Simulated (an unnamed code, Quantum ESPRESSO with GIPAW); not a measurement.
# Melt-quench, DFT and GIPAW on a model aluminoborate glass

Wanted: shifts and quadrupolar couplings for each kind of site, and the spectra that follow. The system is an aluminoborate glass of 39 atoms, Al4B8Li6O21. Measured values for like units in real glasses exist for 11B in B[4]; they stand at the end.

### 1. Electric field gradients

Quadrupolar couplings follow from the ground-state density, with its shape near the nuclei restored by PAW, so they come from a single point.

This step: DFT, PBE, plane waves, PAW, scalar-relativistic, field gradients; PAW set soft_1, on the relaxed atoms.

input.yaml

```yaml
crystal:
  lattice:
    - [7.59230077, -0.12378118, 0.08350669]
    - [-0.12378118, 7.56926124, 0.40841881]
    - [0.08350669, 0.40841881, 7.36442272]
  atoms:
    - { symbol: Al, position: [0.67814153, 0.11001383, 0.8954321] }
    - { symbol: Al, position: [0.73753322, 0.92469435, 0.55166748] }
    - { symbol: Al, position: [0.99204184, 0.24950865, 0.65325983] }
    - { symbol: Al, position: [0.13734306, 0.59156546, 0.86841776] }
    - { symbol: B, position: [0.84133784, 0.44654305, 0.9136147] }
    - { symbol: B, position: [0.08452061, 0.75728904, 0.50501509] }
    - { symbol: B, position: [0.57225158, 0.93917318, 0.22367514] }
    - { symbol: B, position: [0.27768674, 0.76184416, 0.20129726] }
    - { symbol: B, position: [0.50948599, 0.44692976, 0.42303545] }
    - { symbol: B, position: [0.21503085, 0.29983028, 0.34675925] }
    - { symbol: B, position: [0.6102762, 0.60383576, 0.70956538] }
    - { symbol: B, position: [0.31110869, 0.25211654, 0.81850758] }
    - { symbol: Li, position: [0.74844479, 0.26304243, 0.25804094] }
    - { symbol: Li, position: [0.442413, 0.40257673, 0.06665903] }
    - { symbol: Li, position: [0.34504281, 0.90077604, 0.78635905] }
    - { symbol: Li, position: [0.9725663, 0.53715862, 0.28183152] }
    - { symbol: Li, position: [0.69887893, 0.66461079, 1.07723418] }
    - { symbol: Li, position: [0.06405614, 1.18014857, 1.04805306] }
    - { symbol: O, position: [0.58223201, 0.78493921, 0.68387506] }
    - { symbol: O, position: [0.65587483, 0.91998617, 0.05882559] }
    - { symbol: O, position: [0.25107706, 0.24562265, 0.18629624] }
    - { symbol: O, position: [0.59723297, 0.49840315, 0.57230344] }
    - { symbol: O, position: [0.41264719, 0.85778885, 0.27376612] }
    - { symbol: O, position: [0.30062135, 0.42547558, 0.85268161] }
    - { symbol: O, position: [0.59553698, 0.46233, 0.25867289] }
    - { symbol: O, position: [0.81239967, 0.26115924, 1.00431555] }
    - { symbol: O, position: [0.03597354, 0.29638329, 0.41607926] }
    - { symbol: O, position: [0.65405371, 0.03413212, 0.34956582] }
    - { symbol: O, position: [0.80418794, 0.09500914, 0.68920008] }
    - { symbol: O, position: [0.91522601, 0.8068842, 0.48793892] }
    - { symbol: O, position: [0.26817744, 0.72808585, 0.02409265] }
    - { symbol: O, position: [0.1603228, 0.14883295, 0.7871963] }
    - { symbol: O, position: [0.46313486, 0.15789887, 0.83713177] }
    - { symbol: O, position: [0.17385479, 0.74731532, 0.66425252] }
    - { symbol: O, position: [0.14886799, 0.70198973, 0.33474862] }
    - { symbol: O, position: [0.6672813, 0.52957042, 0.87818812] }
    - { symbol: O, position: [0.95222411, 0.44931177, 0.74679446] }
    - { symbol: O, position: [0.33984705, 0.37196756, 0.4598089] }
    - { symbol: O, position: [0.94466828, 0.5565537, 1.02774828] }
  symmetry: { detect: false }
kpoints:
  mp_grid: { grid: [2, 2, 2] }
scf:
  occupations: { method: fixed }
hamiltonian:
  xc: pbe
  pseudopotentials: { kind: paw, frozen_core: stored, paw: { folder: soft_1 } }
output:
  forces: true
  stress: true
  efg:
    quadrupole_moments_barn: { Al: 0.1466, B: 0.04059, Li: -0.0401, O: -0.02558 }
  write_density: true
  write_potential: true
  elf: true
  volumetric_format: npy
```

Command:

```console
$ dft run input.yaml --threads 4 --pin off --max-ram 14336MiB --backend cpu --events-out ev --progress --plain --runs-dir out
```

The log of the run:

```text
[... set-up, SCF cycles and energies left out ...]
--- PAW observables at the nuclei: V_zz in 10²¹ V/m², potentials from the cell's mean, atoms counted from 1 ---
  atom   1  Al V_zz =    +1.794439   η = 0.6219   by run symmetry: not_imposed   C_q = +6.3609 MHz
            electrostatic potential = -1224.977091 V   contact ρ = none
  atom   2  Al V_zz =    +0.957151   η = 0.1078   by run symmetry: not_imposed   C_q = +3.3929 MHz
            electrostatic potential = -1225.176856 V   contact ρ = none
  atom   3  Al V_zz =    +1.424788   η = 0.8712   by run symmetry: not_imposed   C_q = +5.0505 MHz
            electrostatic potential = -1225.139894 V   contact ρ = none
  atom   4  Al V_zz =    -1.590524   η = 0.8120   by run symmetry: not_imposed   C_q = -5.6380 MHz
            electrostatic potential = -1224.702986 V   contact ρ = none
  atom   5  B  V_zz =    -0.404767   η = 0.6398   by run symmetry: not_imposed   C_q = -0.3973 MHz
            electrostatic potential = -319.036066 V   contact ρ = none
  atom   6  B  V_zz =    +2.664337   η = 0.3844   by run symmetry: not_imposed   C_q = +2.6149 MHz
            electrostatic potential = -319.250192 V   contact ρ = none
  atom   7  B  V_zz =    +2.800098   η = 0.0882   by run symmetry: not_imposed   C_q = +2.7482 MHz
            electrostatic potential = -319.256804 V   contact ρ = none
  atom   8  B  V_zz =    +2.334166   η = 0.3364   by run symmetry: not_imposed   C_q = +2.2909 MHz
            electrostatic potential = -319.134266 V   contact ρ = none
  atom   9  B  V_zz =    +2.466042   η = 0.3742   by run symmetry: not_imposed   C_q = +2.4203 MHz
            electrostatic potential = -319.664555 V   contact ρ = none
  atom  10  B  V_zz =    +2.363839   η = 0.5576   by run symmetry: not_imposed   C_q = +2.3200 MHz
            electrostatic potential = -320.073121 V   contact ρ = none
  atom  11  B  V_zz =    +2.733192   η = 0.0865   by run symmetry: not_imposed   C_q = +2.6825 MHz
            electrostatic potential = -319.248079 V   contact ρ = none
  atom  12  B  V_zz =    +2.543091   η = 0.1391   by run symmetry: not_imposed   C_q = +2.4959 MHz
            electrostatic potential = -319.550928 V   contact ρ = none
  atom  13  Li V_zz =    +0.237819   η = 0.4406   by run symmetry: not_imposed   C_q = -0.2306 MHz
            electrostatic potential = -166.825473 V   contact ρ = none
  atom  14  Li V_zz =    +0.393973   η = 0.4365   by run symmetry: not_imposed   C_q = -0.3820 MHz
            electrostatic potential = -167.387598 V   contact ρ = none
  atom  15  Li V_zz =    -0.090881   η = 0.8333   by run symmetry: not_imposed   C_q = +0.0881 MHz
            electrostatic potential = -166.516401 V   contact ρ = none
  atom  16  Li V_zz =    +0.269313   η = 0.5320   by run symmetry: not_imposed   C_q = -0.2611 MHz
            electrostatic potential = -166.590432 V   contact ρ = none
  atom  17  Li V_zz =    -0.115006   η = 0.8823   by run symmetry: not_imposed   C_q = +0.1115 MHz
            electrostatic potential = -166.899051 V   contact ρ = none
  atom  18  Li V_zz =    -0.384335   η = 0.8065   by run symmetry: not_imposed   C_q = +0.3727 MHz
            electrostatic potential = -166.515657 V   contact ρ = none
  atom  19  O  V_zz =    -8.501715   η = 0.7805   by run symmetry: not_imposed   C_q = +5.2585 MHz
            electrostatic potential = -618.649422 V   contact ρ = none
  atom  20  O  V_zz =    -9.182368   η = 0.5512   by run symmetry: not_imposed   C_q = +5.6795 MHz
            electrostatic potential = -618.380938 V   contact ρ = none
  atom  21  O  V_zz =    -6.172018   η = 0.3306   by run symmetry: not_imposed   C_q = +3.8175 MHz
            electrostatic potential = -619.841583 V   contact ρ = none
  atom  22  O  V_zz =   +11.083420   η = 0.3936   by run symmetry: not_imposed   C_q = -6.8553 MHz
            electrostatic potential = -618.381500 V   contact ρ = none
  atom  23  O  V_zz =   +10.261342   η = 0.7707   by run symmetry: not_imposed   C_q = -6.3469 MHz
            electrostatic potential = -618.169158 V   contact ρ = none
  atom  24  O  V_zz =    +8.374747   η = 0.3596   by run symmetry: not_imposed   C_q = -5.1800 MHz
            electrostatic potential = -619.045479 V   contact ρ = none
  atom  25  O  V_zz =    -6.420783   η = 0.5732   by run symmetry: not_imposed   C_q = +3.9714 MHz
[...]
atom  26  O  V_zz =    +6.302044   η = 0.5515   by run symmetry: not_imposed   C_q = -3.8980 MHz
[...]
atom  27  O  V_zz =    -6.785646   η = 0.9629   by run symmetry: not_imposed   C_q = +4.1971 MHz
[...]
atom  28  O  V_zz =    -8.513318   η = 0.6791   by run symmetry: not_imposed   C_q = +5.2657 MHz
[...]
atom  29  O  V_zz =    -5.565193   η = 0.2445   by run symmetry: not_imposed   C_q = +3.4422 MHz
[...]
atom  30  O  V_zz =    +7.690244   η = 0.9900   by run symmetry: not_imposed   C_q = -4.7566 MHz
[...]
atom  31  O  V_zz =    +7.861481   η = 0.8549   by run symmetry: not_imposed   C_q = -4.8625 MHz
[...]
atom  32  O  V_zz =    +5.999091   η = 0.9806   by run symmetry: not_imposed   C_q = -3.7106 MHz
            electrostatic potential = -618.594316 V   contact ρ = none
  atom  33  O  V_zz =    +8.170636   η = 0.4094   by run symmetry: not_imposed   C_q = -5.0537 MHz
            electrostatic potential = -618.564780 V   contact ρ = none
  atom  34  O  V_zz =    +8.415087   η = 0.9824   by run symmetry: not_imposed   C_q = -5.2049 MHz
            electrostatic potential = -618.832446 V   contact ρ = none
  atom  35  O  V_zz =   +11.005641   η = 0.6836   by run symmetry: not_imposed   C_q = -6.8072 MHz
            electrostatic potential = -618.014712 V   contact ρ = none
  atom  36  O  V_zz =   +10.122161   η = 0.8432   by run symmetry: not_imposed   C_q = -6.2608 MHz
            electrostatic potential = -618.566071 V   contact ρ = none
  atom  37  O  V_zz =    -6.377633   η = 0.9115   by run symmetry: not_imposed   C_q = +3.9447 MHz
            electrostatic potential = -618.851885 V   contact ρ = none
  atom  38  O  V_zz =   +10.165004   η = 0.4976   by run symmetry: not_imposed   C_q = -6.2873 MHz
            electrostatic potential = -618.450711 V   contact ρ = none
  atom  39  O  V_zz =    +5.050735   η = 0.8709   by run symmetry: not_imposed   C_q = -3.1240 MHz
            electrostatic potential = -619.117947 V   contact ρ = none
--- Band table (eV; the first three rows and the last of 8) ---
  k-point 0: bands = ["-40.7451", "-40.7057", "-40.5927", "-40.4920", "-40.3764", "-39.9177", "-17.1424", "-16.9186", "-16.4498", "-16.4126", "-16.2257", "-15.9494", "-15.8100", "-15.4777", "-15.3867", "-15.3014", "-15.1424", "-15.0794", "-15.0298", "-14.8887", "-14.8443", "-14.7062", "-14.6616", "-14.6350", "-14.3313", "-14.1565", "-13.9853", "-5.9164", "-5.7404", "-4.8290", "-4.7643", "-4.4441", "-4.0749", "-3.9313 [...]
  k-point 1: bands = ["-40.7451", "-40.7057", "-40.5927", "-40.4920", "-40.3764", "-39.9177", "-17.1132", "-16.9317", "-16.4686", "-16.4120", "-16.1885", "-15.9735", "-15.7930", "-15.6234", "-15.4019", "-15.2628", "-15.1819", "-15.0512", "-14.9239", "-14.8970", "-14.8258", "-14.7267", "-14.6616", "-14.6269", "-14.3159", "-14.1527", "-13.9878", "-5.9602", "-5.8003", "-4.8622", "-4.7859", "-4.3856", "-4.0822", "-3.8067 [...]
  k-point 2: bands = ["-40.7451", "-40.7057", "-40.5927", "-40.4920", "-40.3764", "-39.9177", "-17.1239", "-16.9337", "-16.4562", "-16.4163", "-16.2327", "-15.9492", "-15.8068", "-15.4831", "-15.3502", "-15.2889", "-15.1807", "-15.0783", "-15.0101", "-14.9260", "-14.8380", "-14.7157", "-14.6432", "-14.6282", "-14.3309", "-14.1558", "-13.9854", "-5.9169", "-5.7442", "-4.8421", "-4.7389", "-4.3718", "-4.0866", "-3.9218 [...]
  k-point 7: bands = ["-40.7451", "-40.7057", "-40.5927", "-40.4920", "-40.3764", "-39.9177", "-17.0932", "-16.8861", "-16.5523", "-16.4527", "-16.1310", "-16.0190", "-15.7807", "-15.6587", "-15.3729", "-15.2281", "-15.1704", "-15.0337", "-14.9432", "-14.8857", "-14.8154", "-14.7606", "-14.6449", "-14.6284", "-14.3156", "-14.1524", "-13.9879", "-5.9117", "-5.7963", "-4.9735", "-4.7428", "-4.5424", "-4.1748", "-3.8978 [...]
```

The job ended after 17 s (4 threads of Arm Neoverse V1, shared host; peak memory 1.5 GiB).

The largest coupling is 6.9 MHz, on O22 (bridging B-O-B).

Valence density in the ac plane at fractional y = 0.246, with atoms of Al and B and Li and O within 0.2 Å of it. It is the smooth field of the valence electrons, not physical close to the nuclei.

Ten steps, logarithmic in the rise over the least value, from '0' (0.0 e/Å³) to '9' (7.1 e/Å³), each cell a mean:
```
111112222221123689752
111223334443222456531
123444445654321233221
234555456664311112111
235555444553211112222
134444333322100122221
123322111110000122221
122111110000000112221
332111221100000011123
654222332100000000124
876433333100000000136
886544432100000000136
776544321000000110135
444455431000013763013
123578642000015995001
013589863100003773000
013589863100001232210
122467642000001355421
354234321000013588742
253111111000013699852
```
Columns run along a (7.6 Å), rows up along c (7.4 Å). Atoms in or near the plane, at fractional coordinates: Al at (0.99, 0.65), B at (0.31, 0.82), Li at (0.75, 0.26), O at (0.25, 0.19), O at (0.81, 0.00).

ELF in the ac plane at fractional y = 0.246, with atoms of Al and B and Li and O within 0.2 Å of it. It is the smooth field of the valence electrons, not physical close to the nuclei.

Ten even steps from '0' (0.01) to '9' (0.94), each cell a mean:
```
000001111343115887873
001222234566313788741
024553026777511343210
146675017887620010000
157776226776410111100
037765324553100233200
014532100110000244310
001100000000000234300
553101343100000011113
886202565310000000037
887523666410000000158
878623554200000000278
887512321000000000278
753357520000000561047
211588863000001993002
003774786100000440000
004885897200000123420
001688885100003688861
021266531000026888882
021001000010026865883
```
Columns run along a (7.6 Å), rows up along c (7.4 Å). Atoms in or near the plane, at fractional coordinates: Al at (0.99, 0.65), B at (0.31, 0.82), Li at (0.75, 0.26), O at (0.25, 0.19), O at (0.81, 0.00).

### 2. Ground state in pw.x

gipaw.x reads the ground state of pw.x, so the SCF is repeated there with files that carry the core reconstruction and a tight threshold.

A patched development version of Quantum ESPRESSO. The PAW files were made with ld1.x from the pslibrary 1.0.0 recipes, with GIPAW reconstruction switched on.

scf.in

```
&control
  calculation = 'scf'
  prefix = 'x'
  outdir = './tmp/'
  pseudo_dir = './'
/
&system
  ibrav = 0
  nat = 39
  ntyp = 4
  ecutwfc = 50
  ecutrho = 330
  nbnd = 90
  nosym = .true.
/
&electrons
  conv_thr = 1.0d-09
  mixing_beta = 0.7
  electron_maxstep = 100
/
ATOMIC_SPECIES
  Al 26.982 Al.pbe-n-kjpaw_psl.1.0.0-gipaw.UPF
  B 10.810 B.pbe-n-kjpaw_psl.1.0.0-gipaw.UPF
  Li 6.940 Li.pbe-sl-kjpaw_psl.1.0.0-gipaw.UPF
  O 15.999 O.pbe-n-kjpaw_psl.1.0.0-gipaw.UPF
CELL_PARAMETERS angstrom
  7.59230077 -0.12378118 0.08350669
  -0.12378118 7.56926124 0.40841881
  0.08350669 0.40841881 7.36442272
ATOMIC_POSITIONS crystal
  Al 0.67814153 0.11001383 0.89543210
  Al 0.73753322 0.92469435 0.55166748
  Al 0.99204184 0.24950865 0.65325983
  Al 0.13734306 0.59156546 0.86841776
  B 0.84133784 0.44654305 0.91361470
  B 0.08452061 0.75728904 0.50501509
  B 0.57225158 0.93917318 0.22367514
  B 0.27768674 0.76184416 0.20129726
  B 0.50948599 0.44692976 0.42303545
  B 0.21503085 0.29983028 0.34675925
  B 0.61027620 0.60383576 0.70956538
  B 0.31110869 0.25211654 0.81850758
  Li 0.74844479 0.26304243 0.25804094
  Li 0.44241300 0.40257673 0.06665903
  Li 0.34504281 0.90077604 0.78635905
  Li 0.97256630 0.53715862 0.28183152
  Li 0.69887893 0.66461079 1.07723418
  Li 0.06405614 1.18014857 1.04805306
  O 0.58223201 0.78493921 0.68387506
  O 0.65587483 0.91998617 0.05882559
  O 0.25107706 0.24562265 0.18629624
  O 0.59723297 0.49840315 0.57230344
  O 0.41264719 0.85778885 0.27376612
  O 0.30062135 0.42547558 0.85268161
  O 0.59553698 0.46233000 0.25867289
  O 0.81239967 0.26115924 1.00431555
  O 0.03597354 0.29638329 0.41607926
  O 0.65405371 0.03413212 0.34956582
  O 0.80418794 0.09500914 0.68920008
  O 0.91522601 0.80688420 0.48793892
  O 0.26817744 0.72808585 0.02409265
  O 0.16032280 0.14883295 0.78719630
  O 0.46313486 0.15789887 0.83713177
  O 0.17385479 0.74731532 0.66425252
  O 0.14886799 0.70198973 0.33474862
  O 0.66728130 0.52957042 0.87818812
  O 0.95222411 0.44931177 0.74679446
  O 0.33984705 0.37196756 0.45980890
  O 0.94466828 0.55655370 1.02774828
K_POINTS automatic
  2 2 2 1 1 1
```

Command:

```console
$ mpirun -np 4 pw.x -nk 2 -in scf.in > scf.out
```

The log of the run:

```text
bravais-lattice index     =            0
     lattice parameter (alat)  =      14.3501  a.u.
     unit-cell volume          =    2846.3053 (a.u.)^3
     number of atoms/cell      =           39
     number of atomic types    =            4
     number of electrons       =       180.00
     number of Kohn-Sham states=           90
     kinetic-energy cutoff     =      50.0000  Ry
     charge density cutoff     =     330.0000  Ry
     scf convergence threshold =      1.0E-09
     mixing beta               =       0.7000
     number of iterations used =            8  plain     mixing
     Exchange-correlation= SLA-PW-PBX-PBC
                           (   1   4   3   4   0   0   0)
[...]
Al                3.00    26.98200     Al( 1.00)
     B                 3.00    10.81000     B ( 1.00)
     Li                3.00     6.94000     Li( 1.00)
     O                 6.00    15.99900     O ( 1.00)

     No symmetry found
[...]
number of k points=     4
[...]
Dense  grid:   288217 G-vectors     FFT dimensions: (  90,  90,  81)

     Smooth grid:   135983 G-vectors     FFT dimensions: (  72,  72,  64)

     Check: negative core charge=   -0.000004

     Initial potential from superposition of free atoms

     starting charge     179.9609, renormalised to     180.0000
     Starting wfcs are  162 randomized atomic wfcs

     Self-consistent Calculation

     iteration #  1     ecut=    50.00 Ry     beta= 0.70
     Davidson diagonalization with overlap
     ethr =  1.00E-02,  avg # of iterations =  2.0

     negative rho (up, down):  3.051E-06 0.000E+00

     total energy              =   -1214.02203355 Ry
     estimated scf accuracy    <       8.62048588 Ry

     iteration #  2     ecut=    50.00 Ry     beta= 0.70
     Davidson diagonalization with overlap
     ethr =  4.79E-03,  avg # of iterations =  4.0

     negative rho (up, down):  8.263E-04 0.000E+00

     total energy              =   -1218.48601213 Ry
     estimated scf accuracy    <       1.43230671 Ry

     iteration #  3     ecut=    50.00 Ry     beta= 0.70
     Davidson diagonalization with overlap
     ethr =  7.96E-04,  avg # of iterations =  5.2

     negative rho (up, down):  9.744E-05 0.000E+00

     total energy              =   -1218.72168564 Ry
     estimated scf accuracy    <       1.12437624 Ry

     iteration #  4     ecut=    50.00 Ry     beta= 0.70
     Davidson diagonalization with overlap
     ethr =  6.25E-04,  avg # of iterations =  2.0

     negative rho (up, down):  6.738E-06 0.000E+00

     total energy              =   -1218.65058206 Ry
     estimated scf accuracy    <       0.27716589 Ry

     iteration #  5     ecut=    50.00 Ry     beta= 0.70
     Davidson diagonalization with overlap
     ethr =  1.54E-04,  avg # of iterations =  8.0

     negative rho (up, down):  7.357E-05 0.000E+00

     total energy              =   -1218.96117998 Ry
     estimated scf accuracy    <       0.40173541 Ry

     iteration #  6     ecut=    50.00 Ry     beta= 0.70
     Davidson diagonalization with overlap
     ethr =  1.54E-04,  avg # of iterations =  1.2

     negative rho (up, down):  5.704E-04 0.000E+00

     total energy              =   -1218.85259629 Ry
     estimated scf accuracy    <       0.21373347 Ry

[...]
c_bands:  1 eigenvalues not converged
[...]
total energy              =   -1218.94710796 Ry
[...]
iteration # 29     ecut=    50.00 Ry     beta= 0.70
     Davidson diagonalization with overlap
     ethr =  3.49E-12,  avg # of iterations =  9.2

     negative rho (up, down):  3.084E-04 0.000E+00

     total energy              =   -1218.94710797 Ry
     estimated scf accuracy    <          9.7E-09 Ry

     iteration # 30     ecut=    50.00 Ry     beta= 0.70
     Davidson diagonalization with overlap
     ethr =  3.49E-12,  avg # of iterations =  1.0

     negative rho (up, down):  3.082E-04 0.000E+00

     total energy              =   -1218.94710796 Ry
     estimated scf accuracy    <          8.0E-09 Ry

     iteration # 31     ecut=    50.00 Ry     beta= 0.70
     Davidson diagonalization with overlap
     ethr =  3.49E-12,  avg # of iterations =  6.0

     negative rho (up, down):  3.083E-04 0.000E+00

     End of self-consistent calculation
     [one-electron energies left out]

!    total energy              =   -1218.94710797 Ry
     total all-electron energy =     -5595.217655 Ry
     estimated scf accuracy    <          2.0E-10 Ry

     The total energy is the sum of the following terms:
     one-electron contribution =    -455.37483344 Ry
     hartree contribution      =     315.30287443 Ry
     xc contribution           =    -215.32953533 Ry
     ewald contribution        =    -482.54879407 Ry
     one-center paw contrib.   =    -380.99681956 Ry

     convergence has been achieved in  31 iterations
[...]
JOB DONE.
```

(Part 1 of 2 ends here.)

[Banner, clock, file and message-heading lines were taken out of the pw.x and gipaw.x logs.]

[Logs are printed without paths, hosts, clocks, repeated set-up lines and the standing remarks that a program may print on its own settings, such as how far it seeks lower states.]

[Hosts, paths, dates, database ids (printed as entryN), source tags and the programs' standing remarks are cut or masked in the printed files.]

[Where a shifted k mesh is named, it is that of the shielding runs; field gradients and relaxations by the unnamed code can have run on the unshifted mesh.]

[This study's Quantum ESPRESSO runs used a patched development version (8.0dev).]
